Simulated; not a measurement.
# F-terminated C(111) slab, 1 bilayer: phonons and vibrational spectra, part 3 of 3

Wanted: phonon frequencies of F-terminated C(111) slab, 1 bilayer and what follows from them.

DFT PBE, scalar-relativistic, plane waves, PAW.

So far. Step 3 (Tight relaxation): The largest force component left is 0.68 meV/Å, within the tolerances set. Step 4 (Zone-centre response): Before it was imposed, the acoustic sum rule was missed by 1.8e-4 eV/Å² and the charge sum rule by 4.8e-5 e. Small misses are needed for a sound result but don't prove that mesh and cutoff are converged. The lowest optical mode is real, 255 cm⁻¹.

## 5. Phonons on a q mesh

Stability and thermal properties need the whole zone. Linear response on a 6×6×1 q mesh gives force constants as far as a supercell of that size would, and the tensors from the zone-centre run are typed in so that the long-range dipole term is interpolated apart.

The input, input.yaml:

```yaml
crystal:
  lattice:
    - [2.6061419076, 2.9803e-06, 0.0]
    - [-1.3030735348, 2.2569836076, 0.0]
    - [0.0, 0.0, 30.3505438204]
  atoms:
    - { symbol: C, position: [0.0, 0.0, 0.26000765] }
    - { symbol: C, position: [0.3333333333, 0.6666666667, 0.2762361187] }
    - { symbol: F, position: [0.0, 0.0, 0.2148061178] }
    - { symbol: F, position: [0.3333333333, 0.6666666667, 0.3214376509] }
  periodic: [true, true, false]
kpoints:
  mp_grid: { grid: [12, 12, 1] }
hamiltonian:
  xc: pbe
scf:
  occupations: { method: fixed }
output:
  eigenvalues: true
phonons:
  method: dfpt
  qmesh: [6, 6, 1]
  temperatures: { t_max: 1000, t_step: 50 }
  qpath:
    path:
      - [0.0, 0.0, 0.0]
      - [0.5, 0.0, 0.0]
      - [0.33333333, 0.33333333, 0.0]
      - [0.0, 0.0, 0.0]
    npoints: 10
  isolated: true
  non_analytic_term:
    high_frequency_dielectric_tensor: [[1.3992, 0.0, 0.0], [0.0, 1.3992, 0.0], [0.0, 0.0, 1.1136]]
    born_effective_charges:
      - { species: C, tensor: [[0.2874, 0.0, 0.0], [0.0, 0.2874, 0.0], [0.0, 0.0, 0.3289]] }
      - { species: C, tensor: [[0.2874, 0.0, 0.0], [0.0, 0.2874, 0.0], [0.0, 0.0, 0.3289]] }
      - { species: F, tensor: [[-0.2874, 0.0, 0.0], [0.0, -0.2874, 0.0], [0.0, 0.0, -0.3289]] }
      - { species: F, tensor: [[-0.2874, 0.0, 0.0], [0.0, -0.2874, 0.0], [0.0, 0.0, -0.3289]] }
    source: "zone-centre run at this cell"
```

Command:

```sh
> dft run input.yaml --threads 8 --pin off --max-ram 14336MiB --backend cpu --events-out ev --progress --plain --runs-dir out
```

Numbers of over 12 decimals in the logs are rounded to 6 here.

Output:

```text
Warning: phonons: the dynamical matrix that this run interpolates holds no multipole term above the dipole-dipole one, and a site of this crystal is no centre of inversion, so its interpolated transverse optical and acoustic branches and sound speeds can stay off near Gamma, and the density of states and the thermodynamics with them. What a run solves at a wave vector of phonons.qpoints, Gamma apart, where the deck admits one, is free of this, and under fd what a larger phonons.supercell samples
[...]
Crystal: 4 atoms, lattice volume = 178.523 Å³
Basis set: ecut = 420 eV, 3575 PW (Γ), exchange–correlation on 36×36×432 points (8 copies of the dense FFT grid, shifted against one another)
Bands: 15, of which v1, the nominal top of the filled ones, is band 11 counted from 1 (10 counted from 0)
Symmetry: 12 space group operations
k-points: 19 of 144 (irreducible under 6 space group operations, time reversal used)
[...]
SCF iter   1: F=—  HF=-2116.315328 eV  |F-HF|=—  |Δ(HF+E_count)|=         —  Δρ=3.95e-3  dr2=1.04e-2  ethr=1.77e-3  ⟨swp⟩=7.5  Hψ=1885  notcnv=0  defer=34
[...]
SCF iter  10: F=-2116.314672 eV  HF=-2116.314672 eV  |F-HF|=1.82e-11  |Δ(HF+E_count)|=  2.32e-11  Δρ=7.64e-9  dr2=1.56e-13  ethr=1.00e-12  ⟨swp⟩=20.6  Hψ=2596  notcnv=0
SCF 1 converged in 10 iterations: F = -2116.314672 eV  dr2 = 1.56e-13
[...]
NSCF: frozen V_eff on 19 k-points
[...]
DFPT response loops at q = (0, 0, 0) (fractional): preconditioner auto → none (the input reference at scf.mixing.eps_inf says where Resta's filter doesn't serve); β = 0.50; Broyden in place of MSR1
[...]
SCF converged after 10 iterations
Free energy (F): -2116.314672 eV
[...]
Internal energy: -2116.314672 eV  (E = F + TS)
E sigma→0 (E₀):  -2116.314672 eV
Fermi energy:    -7.703681 eV
[...]
--- Band table (eV; the first three rows and the last of 19) ---
  k-point 0: bands = [... 7 lower, -10.8193, -10.8193, -7.7037, -7.7037, -4.4946, -0.3387, -0.3387, -0.2916]
  k-point 1: bands = [... 7 lower, -10.9386, -10.8442, -8.1649, -7.8681, -4.1260, -0.3163 (-0.3165°), -0.0658, 0.0675]
  k-point 2: bands = [... 7 lower, -11.2547, -10.9208, -9.1340, -8.2298, -3.4381, -0.1982 (-0.1982°), 0.5027, 0.7443]
  k-point 18: bands = [... 7 lower, -12.7233, -11.3562, -11.3562, -10.6777, 1.2413, 1.2413, 3.2600, 4.6926]
  ° read free of the cell's end (the report's vacuum.weakly_bound_levels)
--- Phonons (Γ-DFPT): 8 representative perturbations + reference (Σ response iterations 36) ---
  ASR residual: 9.352e-6 → 0.000e0 eV/Å²; symmetrization residual: 4.464e-6 eV/Å²
[...]
ASR residual per site (eV/Å²): 6.29e-6 5.66e-6 7.63e-6 9.35e-6
[...]
--- Phonons (arbitrary-q DFPT): 7 irreducible q on the 6×6×1 mesh ---
  q = [0.0000, 0.0000, 0.0000] (star 1, of the zone-centre solve; hermiticity 1.64e-7, symmetrization 3.42e-8, taken by the last average 9.64e-9): -0.00 -0.00 0.00 255.30 255.30 318.03 318.03 673.65 1187.25 1187.25 1195.65 1296.71
  q = [0.0000, 0.1667, 0.0000] (star 6, 12 solved perturbations in 1464 linear systems a pass and spin channel, the states on 144 of 144 k-point pairs; hermiticity 9.54e-8, symmetrization 2.69e-8, taken by the last average 3.32e-8): 75.33 146.28 210.58 261.75 316.89 417.32 522.62 658.80 1146.18 1146.88 1186.46 1233.07
[...]
q = [0.1667, 0.3333, 0.0000] (star 12, 12 solved perturbations on 144 of 144 k-point pairs: no pair is spared here; hermiticity 9.48e-8, symmetrization 0.00e0, taken by the last average 1.83e-8): 226.90 253.01 297.11 333.63 446.99 565.33 720.44 905.95 1063.44 1082.20 1091.90 1117.65
[...]
sum rule: each row above includes the acoustic sum rule's correction from the zone centre's row sums; it moved no ω² by more than (0.38 cm⁻¹)²
  mesh force constants: q→R imaginary residual 2.00e-18; ASR residual 9.352e-6 → 0.000e0 eV/Å²; symmetrization residual 2.132e-14 eV/Å²
  interpolated dispersion: 31 rows × 12 modes
  density of states and harmonic sums: on the 30×30×1 q-mesh, interpolated from the force constants of a 6×6×1 supercell (with the dipole–dipole term of supplied tensors)
  largest difference from the sums on the solved wave vectors: F 2.17e-2 eV, S 2.86e-5 and C_V 6.90e-6 eV/K
  zero-point energy: 0.486648 eV/cell   skipped modes (ω ≤ 0): 3   left out of the sums: 2.78e-4 of the cell's modes: C_V's classical limit lies that fraction below 3 k_B per atom; for a crystal, a wire or a layer, F and S can be off by more, and a phonons.interpolated_qmesh denser along its periods is the remedy for the sampling
```

Elapsed: 3.9 min, on 8 threads of Arm Neoverse V2, shared host; peak memory 1.2 GiB; 30 min of CPU time.

This step gave:

```
sum-rule residual before enforcement                    : 9.35e-6 eV/Å²
lowest frequency on the path                            : 0 cm⁻¹
highest frequency on the path or at a solved wavevector : 1297 cm⁻¹
mean frequency                                          : 654.3 cm⁻¹
lowest mode on the q mesh (acoustic modes at Γ apart)   : 75.33 cm⁻¹
zero-point energy per atom                              : 121.7 meV
heat capacity at 300 K                                  : 12.96 J/(mol atoms K)
vibrational entropy at 300 K                            : 10.67 J/(mol atoms K)
```

Frequencies (cm⁻¹) solved at each irreducible wavevector; negative means imaginary. Frequencies by wavevector, by row:

```tsv
q in reciprocal lattice units	star	mode 1	mode 2	mode 3	mode 4	mode 10	mode 11	mode 12
0 0 0	1	0	0	0	255.3	1187	1196	1297
0 0.1667 0	6	75.3	146.3	210.6	261.8	1147	1186	1233
0 0.3333 0	6	196.7	200.3	282.2	298.2	1099	1134	1187
0 -0.5 0	3	216	262.5	292.3	319.7	1089	1095	1147
0.1667 0.1667 0	6	155.2	214.1	257.1	301.5	1107	1164	1166
0.1667 0.3333 0	12	226.9	253	297.1	333.6	1082	1092	1118
0.3333 0.3333 0	2	263.2	263.2	299.6	355.8	1079	1086	1086
```

Interpolated from a 6×6×1 q mesh, with the LO-TO term (at Γ the limit along the path; where Γ stands inside the path, tables give the limit on arrival). The phonon branches at the labelled points (cm⁻¹):

```tsv
point	branch 1	branch 2	branch 3	branch 4	branch 9	branch 10	branch 11	branch 12
Γ	0	0	0	255	1187	1187	1196	1297
halfway	138	180	263	272	1110	1119	1166	1204
M	216	262	292	320	1039	1089	1095	1147
halfway	245	248	310	334	1060	1061	1086	1104
K	263	263	300	356	942	1079	1086	1086
halfway	155	214	257	302	1100	1107	1164	1166
Γ	0	0	0	255	1187	1187	1196	1297
```

The phonon density of states has structure finer than the step of the table below, so its rows give means over 50 cm⁻¹, whole bins alone (the curve runs from 5 to 1295 cm⁻¹). Peaks (cm⁻¹: height): 255.0: 0.0324, 455.0: 0.0158, 575.0: 0.0160, 615.0: 0.0159, 665.0: 0.0126, 1085.0: 0.0547, 1185.0: 0.0260.

Tetrahedra on a 30×30×1 mesh, mean over bins of 10 cm-1. Interpolated from a 6×6×1 q mesh. The phonon density of states by wavenumber; means over each step:

wavenumber (cm⁻¹), phonon density of states (1/cm⁻¹/cell) and a bar:
```
       50     0.0019 #
      100     0.0032 ##
      150     0.0061 ####
      200     0.0150 ############
      250     0.0256 ######################
      300     0.0241 ####################
      350     0.0102 ########
      400     0.0066 #####
      450     0.0105 ########
      500     0.0035 ##
      550     0.0090 #######
      600     0.0126 ##########
      650     0.0087 #######
      700     0.0039 ##
      750     0.0032 ##
      800     0.0031 ##
      850     0.0034 ##
      900     0.0045 ###
      950     0.0042 ###
     1000     0.0011 
     1050     0.0117 #########
     1100     0.0353 ##############################
     1150     0.0192 ################
     1200     0.0102 ########
     1250     0.0018 #
```

The partial phonon density of states has structure finer than the step of the table below, so its rows give means over 50 cm⁻¹, whole bins alone (the curve runs from -10 to 1346 cm⁻¹). Peaks (cm⁻¹: height): C 629.4: 0.00583, 1089.8: 0.034; F 262.8: 0.0284, 450.4: 0.00932, 578.3: 0.00882, 663.5: 0.00609, 1089.8: 0.00934.

Phonopy on the run's constants, 21x21x1 mesh, Gaussian sigma 9.7 cm-1. Interpolated from a 6×6×1 q mesh. The partial phonon density of states by wavenumber; means over each step; values in 1/cm⁻¹/cell:

```tsv
wavenumber (cm⁻¹)	C	F
50	6.3e-4	0.00123
100	9.3e-4	0.00231
150	0.00125	0.00496
200	0.00163	0.0131
250	0.00192	0.0235
300	0.00110	0.0228
350	0.00137	0.00946
400	0.00186	0.00476
450	0.00300	0.00727
500	0.00231	0.00155
550	0.00368	0.00517
600	0.00511	0.00710
650	0.00467	0.00411
700	0.00341	8.4e-4
750	0.00297	1.8e-4
800	0.00308	1.4e-4
850	0.00323	1.2e-4
900	0.00418	1.5e-4
950	0.00396	1.6e-4
1000	0.00139	3.6e-5
1050	0.0123	8.1e-4
1100	0.0272	0.00657
1150	0.0169	0.00230
1200	0.00951	7.3e-4
1250	0.00170	1.7e-4
1300	5.2e-4	4.7e-5
```

Harmonic thermodynamic functions per atom, from the density of states. Interpolated from a 6×6×1 q mesh. Thermodynamic functions, by row:

```tsv
T (K)	F_vib (meV/atom)	S (J/mol-atom/K)	C_V (J/mol-atom/K)
0	121.7	0	0
100	121	1.868	3.774
200	116.9	6.225	9.066
300	108.1	10.67	12.96
400	94.87	14.83	15.96
500	77.5	18.64	18.16
600	56.36	22.1	19.73
700	31.81	25.23	20.85
800	4.17	28.07	21.67
900	-26.28	30.66	22.27
1000	-59.3	33.03	22.73
```

Symmetry leaves 7 wavevectors to solve. The lowest mode among them, the acoustic zeros apart, lies at q = (0, 0.167, 0) and is real, 75.3 cm⁻¹.

## 6. What came out

| Quantity | Value |
| --- | --- |
| space group after relaxation (within 0.01 Å) | P-3m1 |
| area per atom | 1.47 Å² |
| gap on the k-mesh | 3.21 eV |
| highest optical mode at the zone centre (no LO-TO term) | 1297 cm⁻¹ |
| lowest optical zone-centre mode | 255 cm⁻¹ |
| largest Born charge (third of the trace) | 0.301 e |
| lowest mode on the q mesh (acoustic modes at Γ apart) | 75.3 cm⁻¹ |
| highest frequency on the path or at a solved wavevector | 1297 cm⁻¹ |
| zero-point energy per atom | 122 meV |
| heat capacity at 300 K | 13.0 J/(mol atoms K) |
| vibrational entropy at 300 K | 10.7 J/(mol atoms K) |
| imaginary modes on the 6×6×1 q mesh | none |

**Reading.** The structure is a minimum as far as tested: no mode is imaginary at the 7 irreducible wavevectors of the 6×6×1 mesh, and the softest away from the acoustic zeros lies at 75 cm⁻¹. Without the field, the optical modes at Γ span 255 to 1297 cm⁻¹. The highest mode in this list at Γ, 1296.7 cm⁻¹, is mostly motion of C (92 % of the kinetic energy). The strongest infrared line is at 318 cm⁻¹. In a sheet or slab the interpolated bending branch near Γ is rough, since the rotational sum rule isn't imposed. Dielectric tensors refer to the cell with its vacuum. The starting cell was built on a prototype and not taken from a measurement. These are harmonic frequencies at zero temperature: anharmonic shifts, linewidths and thermal expansion are left out.

[Logs are printed without paths, hosts, clocks, repeated set-up lines and the standing remarks that a program may print on its own settings, such as how far it seeks lower states.]

[Hosts, paths, dates, database ids (printed as entryN), source tags and the programs' standing remarks are cut or masked in the printed files.]
